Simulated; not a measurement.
## TiTe2 monolayer (1T): energy less the reference against strain, fitted and tested on a withheld row

System: TiTe2 monolayer (1T), 1 Ti and 2 Te in the cell. From the study “TiTe2 monolayer (1T) under biaxial strain in the plane of the sheet”.

Method: DFT PBE, scalar-relativistic, plane waves, PAW; PAW set soft_1. Settings shared by all rows: cutoff 420 eV. Spin-orbit coupling is left out, which can matter for the heavy elements here. The starting cell was built on a prototype and not taken from a measurement. Only the zone centre was solved, so an instability at another wavevector cannot show here.

Energies are extrapolated to zero smearing, and E0 is that at rest; the cell is clamped and the atoms are relaxed; all runs use 12×12×1 k points and Methfessel-Paxton smearing of 0.2 eV.

The table, with one value held back:

| strain (%) | energy less the reference (meV/atom) |
| --- | --- |
| -3 | 13.62 |
| -2 | 5.91 |
| -1 | 1.46 |
| 0 | 0.00 |
| 1 | 1.39 |
| 2 | 5.53 |
| 3 | 12.22 |
| 4 | 21.27 |
| 5 | ? |

**Question.** Fit the rows given and predict the energy less the reference at strain = 5 %.

**Law.** Counted from rest, the energy starts with the square of the strain, and a cubic term holds the first anharmonic part. In symbols, E = c2 x² + c3 x³, x in %, with energy less the reference in meV/atom.

**Fit.** Least squares on 7 rows gives c2 = 1.434 and c3 = -0.026042.

| strain (%) | computed | fit | computed − fit |
| --- | --- | --- | --- |
| -3 | 13.62 | 13.609 | 0.011 |
| -2 | 5.91 | 5.944 | -0.034 |
| -1 | 1.46 | 1.460 | 0.000 |
| 1 | 1.39 | 1.408 | -0.018 |
| 2 | 5.53 | 5.528 | 0.002 |
| 3 | 12.22 | 12.203 | 0.017 |
| 4 | 21.27 | 21.277 | -0.007 |

The cubic term is negative, so stretching costs less than compression of the same size.

**Prediction.** At strain = 5 % the law predicts 32.595 meV/atom. The computed value is 32.50 meV/atom, 0.095 below the prediction. The row lies beyond the fitted rows, so this is an extrapolation. The miss is 5.6 times the rms residual of the fit, 0.017.

Measured cost of this study's runs, whether or not they are used above (PBE, TiTe2, 3 atoms, cutoff 420 eV), all on 8 threads of AMD EPYC 9B45 (Zen 5), shared host:

| run | k-mesh | runs | wall time |
| --- | --- | --- | --- |
| cell relaxation | 6×6×1 | 1 | 3.7 s |
| cell relaxation | 12×12×1 | 2 | 3.7 to 5.8 s each |
| DFPT phonons | 12×12×1 | 9 | 19 to 22 s each |
| relaxation of atoms | 12×12×1 | 8 | 3 to 3.9 s each |

[Hosts, paths, dates, database ids (printed as entryN), source tags and the programs' standing remarks are cut or masked in the printed files.]
